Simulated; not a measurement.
**Stack of 1T-CrSe2 under Hf2CF2 MXene, upper layer turned by 180° in a perpendicular field**

Aim: how the stack of 1T-CrSe2 under Hf2CF2 MXene, upper layer turned by 180° screens a field along its normal, and what the field does to its bands. A positive field points along +c.

Program: an electronic-structure code. Level of theory: plane-wave DFT, PBE+U-D3(BJ), built-in PAW. Results are calculated unless marked as measured.

## (1) Set-up

The cell holds 8 atoms: 2 Se, 1 Cr, 2 F, 2 Hf and 1 C. Its edges and angles: a = 3.249 Å, b = 3.249 Å, c = 52.559 Å, α = 90.0°, β = 90.0°, γ = 120.0°. Regions: layer 1: 1T-CrSe2, 3 atoms (2 Se and 1 Cr); layer 2: Hf2CF2 MXene, 5 atoms (2 F, 2 Hf and 1 C). Vacuum lies along c.

## (2) Relaxation

The starting cell is a guess, so the in-plane lattice and the atoms are relaxed first, with the slab cut off from its images along the normal.

Contents of input.yaml:

```yaml
crystal:
  lattice:
    - [3.2495, 0.0, 0.0]
    - [-1.62475, 2.8141495496, 0.0]
    - [0.0, 0.0, 52.5594075368]
  atoms:
    - { symbol: Se, position: [0.6666666667, 0.3333333333, 0.3976452738] }
    - { symbol: Cr, position: [0.0, 0.0, 0.4287408025], spin: 3.0 }
    - { symbol: Se, position: [0.3333333333, 0.6666666667, 0.4598363313] }
    - { symbol: F, position: [0.0, 0.0, 0.5150119912] }
    - { symbol: Hf, position: [0.6666666667, 0.3333333333, 0.5339922171] }
    - { symbol: C, position: [0.3333333333, 0.6666666667, 0.5586833587] }
    - { symbol: Hf, position: [0.0, 0.0, 0.5833745003] }
    - { symbol: F, position: [0.6666666667, 0.3333333333, 0.6023547262] }
  periodic: [true, true, false]
magnetization:
  spin_polarized: true
kpoints:
  mp_grid: { grid: [12, 12, 1] }
hamiltonian:
  xc: pbe
  dispersion: d3bj
  hubbard: { sites: [{ species: Cr, l: d, u_eff: 4.0 }] }
scf:
  occupations: { method: fermi_dirac, width: 0.05 }
  convergence: { dr2_threshold: 1.0e-09 }
relax:
  f_tol: 0.004
  max_steps: 90
  cell: {}
output:
  write_potential: true
  write_density: true
  volumetric_format: npy
```

Run with:

```sh
$ dft run input.yaml --threads 4 --pin off --max-ram 12288MiB --backend cpu --events-out ev --progress --plain --runs-dir out
```

Numbers of over 12 decimals in the logs are rounded to 6 here.

The log of the run:

```text
Warning: relax.cell: scf.convergence.dr2_threshold = 1e-9 eV is looser than the 1.85635091934e-10 eV advised for a relaxation that steers and ends on the stress (1e-10 eV for each atom of the cell: 8, times the square of relax.cell.stress_2d_tol = 0.05 N/m over 20.8 Å (the atoms' height at the walk's start and 5 Å past either face), 2.409e-2 GPa, over a crystal's default 0.05). What an SCF threshold leaves in a stress goes as its square root, and in the free energy as the threshold itself, and one threshold admits the most on a small cell: [figures from the program's tests cut] Set scf.convergence.dr2_threshold to 1.85635091934e-10 eV or tighter. [rest of the remark cut]
Se: projections on atomic orbitals take those of the free atom [Ar] 3d10 4s2 4p4, of charge +0.00 (hamiltonian.pseudopotentials.projection_atoms); the dataset's partial waves leave at most 2.3e-6 of an orbital's norm unspanned inside its sphere
Cr: projections on atomic orbitals take those of the free atom [Ne] 3s2 3p6 3d5 4s1, of charge +0.00 (hamiltonian.pseudopotentials.projection_atoms); the dataset's partial waves leave at most 7.0e-7 of an orbital's norm unspanned inside its sphere
F: projections on atomic orbitals take those of the free atom [He] 2s2 2p5, of charge +0.00 (hamiltonian.pseudopotentials.projection_atoms); the dataset's partial waves leave at most 1.6e-8 of an orbital's norm unspanned inside its sphere
Hf: projections on atomic orbitals take those of the free atom [Kr 4d10] 4f14 5s2 5p6 5d2 6s2, of charge +0.00 (hamiltonian.pseudopotentials.projection_atoms); the dataset's partial waves leave at most 4.9e-5 of an orbital's norm unspanned inside its sphere
C: projections on atomic orbitals take those of the free atom [He] 2s2 2p2, of charge +0.00 (hamiltonian.pseudopotentials.projection_atoms); the dataset's partial waves leave at most 3.7e-9 of an orbital's norm unspanned inside its sphere
Engine: dft, x86_64-unknown-linux-gnu
Pseudopotentials: kind: paw
Pseudopotential: Se, paw, valence charge 16, recommended cutoff 420 eV (normal), Se.paw
Pseudopotential: Cr, paw, valence charge 14, recommended cutoff 420 eV (normal), Cr.paw
Pseudopotential: F, paw, valence charge 7, recommended cutoff 420 eV (normal), F.paw
Pseudopotential: Hf, paw, valence charge 26, recommended cutoff 420 eV (normal), Hf.paw
Pseudopotential: C, paw, valence charge 4, recommended cutoff 420 eV (normal), C.paw
Functional definition: PBE
  parameter kappa = 0.804
  parameter beta = 0.066725
  exchange = pbe_x(kappa = kappa, mu = beta*pi^2/3)
  correlation = pbe_c(beta = beta)
Crystal: 8 atoms, lattice volume = 480.634 Å³
Basis set: ecut = 420 eV, 9559 PW (Γ), exchange–correlation on 48×48×720 points (8 copies of the dense FFT grid, shifted against one another)
Bands: 72, of which v1, the nominal top of the filled ones, is band 58 counted from 1 (57 counted from 0)
Symmetry: 6 space group operations
Space group: P3m1 (ITA 156), of the structure as read, at distance tolerance 7.8e-5 Å
Magnetic group: BNS 156.49 (UNI 1279), of the structure as read, at distance tolerance 7.8e-5 Å
k-points: 19 of 144 (time reversal used)
Non-local potential: Se, projectors of the file, l = 0: 2, l = 1: 2, l = 2: 3, l = 3: 1
Non-local potential: Cr, projectors of the file, l = 0: 3, l = 1: 2, l = 2: 3, l = 3: 1
Non-local potential: F, projectors of the file, l = 0: 2, l = 1: 2, l = 2: 1
Non-local potential: Hf, projectors of the file, l = 0: 3, l = 1: 2, l = 2: 2, l = 3: 3
Non-local potential: C, projectors of the file, l = 0: 2, l = 1: 2, l = 2: 1
PAW form: soft (Blöchl's): semilocal exchange-correlation on the pseudo side does not see the compensation charge
PAW one-centre angular grid: Se, 590 points (default); XC on 64 Gauss nodes
PAW one-centre angular grid: Cr, 590 points (default); XC on 64 Gauss nodes
PAW one-centre angular grid: F, 110 points (default); XC on 64 Gauss nodes
PAW one-centre angular grid: Hf, 590 points (default); XC on 64 Gauss nodes
PAW one-centre angular grid: C, 110 points (default); XC on 64 Gauss nodes
Initial density: superposition of atomic densities (neutral atoms: chi_scale 0, normalization atom)
Starting moments: Σ|m| = 3 μB on 1 of 8 sites
Initial wavefunctions: pseudopotential atomic-orbital guess
Functional: x = pbe(κ = 0.804, μ = 0.219515), c = pbe(β = 0.066725)
SCF iter   1: F=—  HF=-47637.340471 eV  |F-HF|=—  |Δ(HF+E_count)|=         —  Δρ=4.68e-2 (↑4.68e-2 ↓3.21e-2)  dr2=8.54e1  dr2_m=6.00e-1  M=1.488 μB ∫|m|=2.774 μB  β_m=0.30  ethr=3.10e-3  ⟨swp⟩=12.6  Hψ=16273  notcnv=0  defer=36
preconditioner: auto → none  [metal: Δε(μ)=0.016 eV  Ē_g=12.694 eV  σ=0.050 eV  W_gap=0.08  n_scr=36 (ndim 8)  ℏωp=14.0 eV  f_vac=0.733  D(μ)=4.73/eV (n_scr^D=22)  sad-step TF]
SCF iter   2: F=—  HF=-47633.159441 eV  |F-HF|=—  |Δ(HF+E_count)|=    4.18e0  Δρ=3.45e-2 (↑3.45e-2 ↓1.38e-2)  dr2=2.51e1  dr2_m=1.34e0  M=2.901 μB ∫|m|=3.939 μB  β_m=1.00  ethr=3.10e-3  ⟨swp⟩=5.0  Hψ=7362  notcnv=0  defer=203
SCF iter   3: F=—  HF=-47669.663036 eV  |F-HF|=—  |Δ(HF+E_count)|=    3.65e1  Δρ=1.11e-1 (↑1.11e-1 ↓4.68e-2)  dr2=7.44e3  dr2_m=9.17e0  M=0.370 μB ∫|m|=0.524 μB  β_m=0.30  ethr=3.10e-3  ⟨swp⟩=10.0  Hψ=9335  notcnv=0  defer=258
SCF iter   4: F=—  HF=-47663.853956 eV  |F-HF|=—  |Δ(HF+E_count)|=    5.81e0  Δρ=6.13e-2 (↑5.65e-2 ↓6.13e-2)  dr2=4.13e3  dr2_m=1.56e-1  M=1.910 μB ∫|m|=2.199 μB  β_m=0.30  ethr=3.10e-3  ⟨swp⟩=16.3  Hψ=16774  notcnv=0  defer=195
SCF iter   5: F=—  HF=-47647.646030 eV  |F-HF|=—  |Δ(HF+E_count)|=    1.62e1  Δρ=5.66e-2 (↑5.66e-2 ↓4.17e-2)  dr2=1.16e3  dr2_m=6.61e-1  M=1.478 μB ∫|m|=1.974 μB  β_m=0.30  ethr=3.10e-3  ⟨swp⟩=14.3  Hψ=16574  notcnv=0  defer=165
SCF iter   6: F=—  HF=-47634.135186 eV  |F-HF|=—  |Δ(HF+E_count)|=    1.35e1  Δρ=2.51e-2 (↑2.51e-2 ↓1.98e-2)  dr2=4.94e1  dr2_m=1.42e0  M=2.993 μB ∫|m|=3.488 μB  β_m=1.00  ethr=3.10e-3  ⟨swp⟩=9.9  Hψ=9767  notcnv=0  defer=221
SCF iter   7: F=—  HF=-47632.931100 eV  |F-HF|=—  |Δ(HF+E_count)|=    1.20e0  Δρ=1.15e-2 (↑1.15e-2 ↓8.97e-3)  dr2=4.74e1  dr2_m=5.81e-2  M=3.108 μB ∫|m|=3.660 μB  β_m=1.00  ethr=3.10e-3  ⟨swp⟩=8.6  Hψ=6644  notcnv=0  defer=208
SCF iter   8: F=—  HF=-47632.612838 eV  |F-HF|=—  |Δ(HF+E_count)|=   3.18e-1  Δρ=7.39e-3 (↑7.26e-3 ↓7.39e-3)  dr2=2.70e1  dr2_m=9.26e-3  M=2.872 μB ∫|m|=3.785 μB  β_m=0.30  ethr=3.10e-3  ⟨swp⟩=5.7  Hψ=4782  notcnv=0  defer=194
Mixer restart at iter 8: flushing history
[...]
SCF iter  23: F=—  HF=-47632.115994 eV  |F-HF|=—  |Δ(HF+E_count)|=   6.02e-8  Δρ=1.04e-5 (↑1.04e-5 ↓7.32e-6)  dr2=4.58e-7  dr2_m=2.67e-7  M=2.709 μB ∫|m|=4.204 μB  β_m=0.26  ethr=2.80e-9  ⟨swp⟩=2.8  Hψ=4235  notcnv=0  defer=218
SCF iter  24: F=—  HF=-47632.115994 eV  |F-HF|=—  |Δ(HF+E_count)|=   2.60e-7  Δρ=6.30e-6 (↑6.30e-6 ↓5.08e-6)  dr2=6.44e-7  dr2_m=1.14e-7  M=2.709 μB ∫|m|=4.204 μB  β_m=0.35  ethr=3.95e-10  ⟨swp⟩=3.1  Hψ=5093  notcnv=0  defer=218
SCF iter  25: F=—  HF=-47632.115994 eV  |F-HF|=—  |Δ(HF+E_count)|=   1.77e-7  Δρ=2.77e-6 (↑2.77e-6 ↓1.73e-6)  dr2=2.19e-7  dr2_m=2.02e-8  M=2.709 μB ∫|m|=4.204 μB  β_m=0.38  ethr=3.95e-10  ⟨swp⟩=2.8  Hψ=4451  notcnv=0  defer=218
SCF iter  26: F=—  HF=-47632.115994 eV  |F-HF|=—  |Δ(HF+E_count)|=   7.86e-8  Δρ=3.57e-6 (↑3.57e-6 ↓1.39e-6)  dr2=3.46e-6  dr2_m=1.06e-8  M=2.709 μB ∫|m|=4.204 μB  β_m=0.24  ethr=1.89e-10  ⟨swp⟩=3.0  Hψ=4119  notcnv=0  defer=218  recentre
SCF iter  27: F=—  HF=-47632.115994 eV  |F-HF|=—  |Δ(HF+E_count)|=   5.62e-8  Δρ=9.03e-7 (↑8.22e-7 ↓9.03e-7)  dr2=6.64e-8  dr2_m=2.67e-9  M=2.709 μB ∫|m|=4.204 μB  β_m=0.27  ethr=1.89e-10  ⟨swp⟩=2.6  Hψ=3279  notcnv=0  defer=218
SCF iter  28: F=—  HF=-47632.115994 eV  |F-HF|=—  |Δ(HF+E_count)|=   3.81e-9  Δρ=6.92e-7 (↑6.92e-7 ↓5.04e-7)  dr2=1.32e-8  dr2_m=1.35e-9  M=2.709 μB ∫|m|=4.204 μB  β_m=0.28  ethr=5.73e-11  ⟨swp⟩=2.0  Hψ=3015  notcnv=0  defer=218
SCF iter  29: F=—  HF=-47632.115994 eV  |F-HF|=—  |Δ(HF+E_count)|=  6.11e-10  Δρ=4.25e-7 (↑4.23e-7 ↓4.25e-7)  dr2=1.28e-9  dr2_m=7.47e-10  M=2.709 μB ∫|m|=4.204 μB  β_m=0.33  ethr=1.14e-11  ⟨swp⟩=2.6  Hψ=4207  notcnv=0  defer=218
SCF iter  30: F=—  HF=-47632.115994 eV  |F-HF|=—  |Δ(HF+E_count)|=  8.44e-10  Δρ=3.46e-7 (↑3.46e-7 ↓2.21e-7)  dr2=1.04e-9  dr2_m=2.95e-10  M=2.709 μB ∫|m|=4.204 μB  β_m=0.31  ethr=1.00e-12  ⟨swp⟩=3.6  Hψ=7319  notcnv=0
iter 31 met the thresholds in force, and the SCF goes on: an eigenvalue changes by 0.16 meV, over its tolerance of 0.06 meV (output.eigenvalues, Limitations)
SCF iter  31: F=-47632.115994 eV  HF=-47632.115994 eV  |F-HF|=8.15e-10  |Δ(HF+E_count)|=  1.60e-10  Δρ=1.42e-7 (↑1.42e-7 ↓9.80e-8)  dr2=2.24e-10  dr2_m=4.76e-11  M=2.709 μB ∫|m|=4.204 μB  β_m=0.33  ethr=1.00e-12  ⟨swp⟩=2.9  Hψ=5420  notcnv=0
SCF iter  32: F=-47632.115994 eV  HF=-47632.115994 eV  |F-HF|=5.82e-10  |Δ(HF+E_count)|=  2.18e-10  Δρ=8.07e-8 (↑8.07e-8 ↓4.19e-8)  dr2=2.48e-10  dr2_m=8.57e-12  M=2.709 μB ∫|m|=4.204 μB  ethr=1.00e-12  ⟨swp⟩=2.0  Hψ=6609  notcnv=0
WARN: dispersion: an atom stands within reach of a switch of its C6 between two reference coordination numbers of its element: through that C6 alone, e_disp changes by 0.025 eV or more while the distances to its neighbours run over a stretch of 0.05 Å that contains this geometry (sites counted from 0 in the run's list of atoms or, in a supercell that it derives, in that cell's: here a list of 8) — site 1 (Cr): coordination number 6.507 (about 6.20 to 6.81 with every neighbour 0.05 Å farther or nearer), switch near 6.223 between the references 10.619 (weight 1.00) and 1.827 (weight 0.00), e_disp changing by some 0.17 eV. [rest of the remark cut]
SCF 1 converged in 32 iterations: F = -47632.115994 eV  dr2 = 2.48e-10
a single-point calculation of the run's input, under the relaxation's own `scf.mixing.negative_modes` where the relaxation goes by `scf.lower_state_search: light` itself or types `scf.max_iter`, was made at the relaxed geometry, from the atoms, in 32 SCF iterations in all. It converged +0.0 meV from the relaxation's final energy, with moments (-0.26, 3.09, -0.26, 0.00, 0.00, 0.00, 0.00, 0.00 Bohr magnetons, atom by atom), which does not count as lower, and the relaxation's result stands. No further magnetic order was relaxed to its end, and one can end lower (see `relax.adjacent_minimum`).
SCF converged after 14 iterations
an eigenvalue changed by more than its tolerance at an iteration that met the thresholds in force, so the SCF went on 3 times, its first undamped step at iteration 9: the last check found none over its tolerance
Magnetization: 2.7090 μB (59.3545 up, 56.6455 down)
Absolute magnetization: 4.1701 μB (∫|ρ↑−ρ↓|, with the PAW one-centre terms)
Spin contamination: 0.5149 ħ² per cell (⟨S²⟩ above its minimum at these occupations)
Per-site moments (μB) at R_I (Å): [(-0.259717, 1.041919), (3.086654, 1.038412), (-0.257379, 1.038412), (-0.000951735, 0.943076), (0.000409724, 0.930796), (-1.6803150080836215e-5, 0.928256), (0.00017261, 0.928256), (2.1795470003631684e-5, 0.961578)]
Free energy (F): -47632.115994 eV
Harris-Foulkes:  -47632.115994 eV  (|F-HF|=2.47e-10)
Internal energy: -47632.094941 eV  (E = F + TS)
E sigma→0 (E₀):  -47632.105468 eV
Entropy (-TS):   -0.021053 eV (-2.632 meV/atom)
Fermi energy:    -4.686065 eV
--- Per-component energies (eV) ---
  E_band       = -3188.663494
  E_kinetic    = 1929.038524
  E_local      = -1164917.922819  (includes V_loc(G=0)·N_el)
  E_nonlocal   = -3422.627219
  E_hartree    = 580747.039512
  E_xc         = -1155.908375
  E_vxc        = -1171.314169  (∫ρ·V_xc dr)
  E_hubbard    = 2.178980  (on-site DFT+U / exact-exchange correction)
  E_vhub       = -5.323020  (the Hubbard potential's part of the band-sum identity)
  E_paw        = -19374.596135  (= ΣΔE_a)
  E_vpaw       = 2905.398408  (= ΣTr[D̂ρ^β])
  E_aug_tail   = 0.003332  (compensation charges beyond the density's cutoff)
  E_ewald      = 558562.640728
  E_disp       = -1.941470  (pairwise vdW)
  E_smearing   = -0.021053  (= −TS)
  E_closure    = -0.000000  (closes the sum)
  Σ components = -47632.115994   (vs F -47632.115994, Δ=0.00e0)
--- Forces (eV/Å), atoms counted from 1 ---
  atom   1  Se     0.00000000     0.00000000     0.00247662
  atom   2  Cr    -0.00000000     0.00000000    -0.00251558
  atom   3  Se     0.00000000    -0.00000000    -0.00084505
  atom   4  F      0.00000000    -0.00000000     0.00131043
  atom   5  Hf     0.00000000     0.00000000    -0.00069800
  atom   6  C     -0.00000000     0.00000000     0.00122824
  atom   7  Hf     0.00000000    -0.00000000    -0.00083497
  atom   8  F      0.00000000     0.00000000    -0.00011495
  max |Σ_I F_I| component: 6.74e-6 eV/Å
--- 2D stress c σ (N/m, compression-positive) ---
        0.030304      -0.000000      -0.000000
       -0.000000       0.030304      -0.000000
       -0.000000      -0.000000       0.000000
  P = ½ c Tr σ = 0.0303 N/m
--- Band table (eV; the first three rows and the last of 38) ---
  k-point 0 ↑: bands = [... 54 lower, -6.4464, -6.4464, -6.3627, -4.4637, -4.4637, -3.8704, -3.2270, -2.9449, ... 10 higher]
  k-point 1 ↑: bands = [... 54 lower, -6.8132, -6.5097, -5.9595, -4.7331, -4.3035, -3.8147, -3.4776, -3.0690, ... 10 higher]
  k-point 2 ↑: bands = [... 54 lower, -6.9575, -6.6655, -5.6732, -5.2878, -4.4488, -3.8485, -3.6938, -3.3076, ... 10 higher]
  k-point 18 ↓: bands = [... 54 lower, -6.5467, -6.3757, -4.1639, -3.5040, -3.3846, -1.5682, -1.2567, -1.0376, ... 10 higher]
  the weakly bound empty levels are not read free of the cell's end (hubbard_term)
--- Relaxed structure (9 steps of the walk, 9 accepted, 2 SCFs on fresh bases) ---
  F+E_penalty+E_count = -47632.11599445 eV   max|allowed force component| = 2.516e-3 eV/Å   (the final SCF, on the basis selected at the relaxed cell)
  cell:  # Å, volume = 498.2406 Å³
    - [3.308484, 0, 0]
    - [-1.654242, 2.865231, 0]
    - [0, 0, 52.5594075368]
  atoms:
    - { symbol: Se, position: [0.666667, 0.333333, 0.396931] }
    - { symbol: Cr, position: [1.669010283512962e-17, -9.251858538489126e-17, 0.428375] }
    - { symbol: Se, position: [0.333333, 0.666667, 0.459571] }
    - { symbol: F, position: [1.1902230545044737e-17, -9.251858538489117e-17, 0.511980] }
    - { symbol: Hf, position: [0.666667, 0.333333, 0.535882] }
    - { symbol: C, position: [0.333333, 0.666667, 0.558737] }
    - { symbol: Hf, position: [1.3749431120060026e-17, -9.251858538489117e-17, 0.581371] }
    - { symbol: F, position: [0.666667, 0.333333, 0.606793] }
```

Run time: 14 min. Hardware: 4 threads of Intel Xeon Platinum 8488C (Sapphire Rapids), shared host; peak memory 2.3 GiB; 53 min of CPU time.

The steps of the relaxation:

```
step  energy less that of the first step (eV)  largest force component (eV/Å)  volume (Å³)
   1                                   0.0000                          4.7332       480.63
   2                                  -1.0370                          0.9519       494.40
   3                                  -1.1399                          0.2974       486.95
   4                                  -1.1828                          0.1739       494.36
   5                                  -1.1853                          0.0620       496.76
   6                                  -1.1859                          0.0240       497.09
   7                                  -1.1858                          0.0111       497.51
   8                                  -1.1858                          0.0032       497.59
  9*                                  -1.1952                          0.0029       497.59
  10                                  -1.1951                          0.0025       498.24
 11*                                  -1.1953                          0.0025       498.24
 11*                                  -1.1953                          0.0025       498.24
```

Relaxation steps marked * repeat the geometry before them on a plane-wave basis chosen anew for their cell, so energy and pressure can jump there.

Forces are held to the 6 operations that the run works with; a distortion that breaks them can't arise in this run.

```
cell as run  before  after  change
      a (Å)   3.249  3.308  +1.8 %
      b (Å)   3.249  3.308  +1.8 %
```

The atoms that moved most (Å, along periodic axes as changes of fractional coordinates times the final cell, across vacuum about the mean position):

```
atom     dx     dy      dz  length
  F8  0.000  0.000   0.233   0.233
  F4  0.000  0.000  -0.159   0.159
 Hf7  0.000  0.000  -0.105   0.105
 Hf5  0.000  0.000   0.099   0.099
 Se1  0.000  0.000  -0.038   0.038
 Cr2  0.000  0.000  -0.019   0.019
 Se3  0.000  0.000  -0.014   0.014
```

This step gave:

```
energy at zero smearing : -47632.1055 eV
total moment            : 2.709 μB
site moments            : -0.2597, 3.087, -0.2574, -9.52e-4, 4.10e-4, -1.68e-5, 1.73e-4, 2.18e-5 μB
```

Site moment by atom:

```
atom  site moment (μB)
 Se1             -0.26
 Cr2              3.09
 Se3             -0.26
  F4              0.00
 Hf5              0.00
  C6              0.00
 Hf7              0.00
  F8              0.00
```

The lattice constant a goes from 3.249 to 3.308 Å.

[end of part 1 of 4]

[Logs are printed without paths, hosts, clocks, repeated set-up lines and the standing remarks that a program may print on its own settings, such as how far it seeks lower states.]

[Hosts, paths, dates, database ids (printed as entryN), source tags and the programs' standing remarks are cut or masked in the printed files.]

[Maps of the electrostatic potential energy from the program leave out the sawtooth potential of an applied field or a dipole correction, so their vacuum need not be flat; planar profiles and work functions include it.]
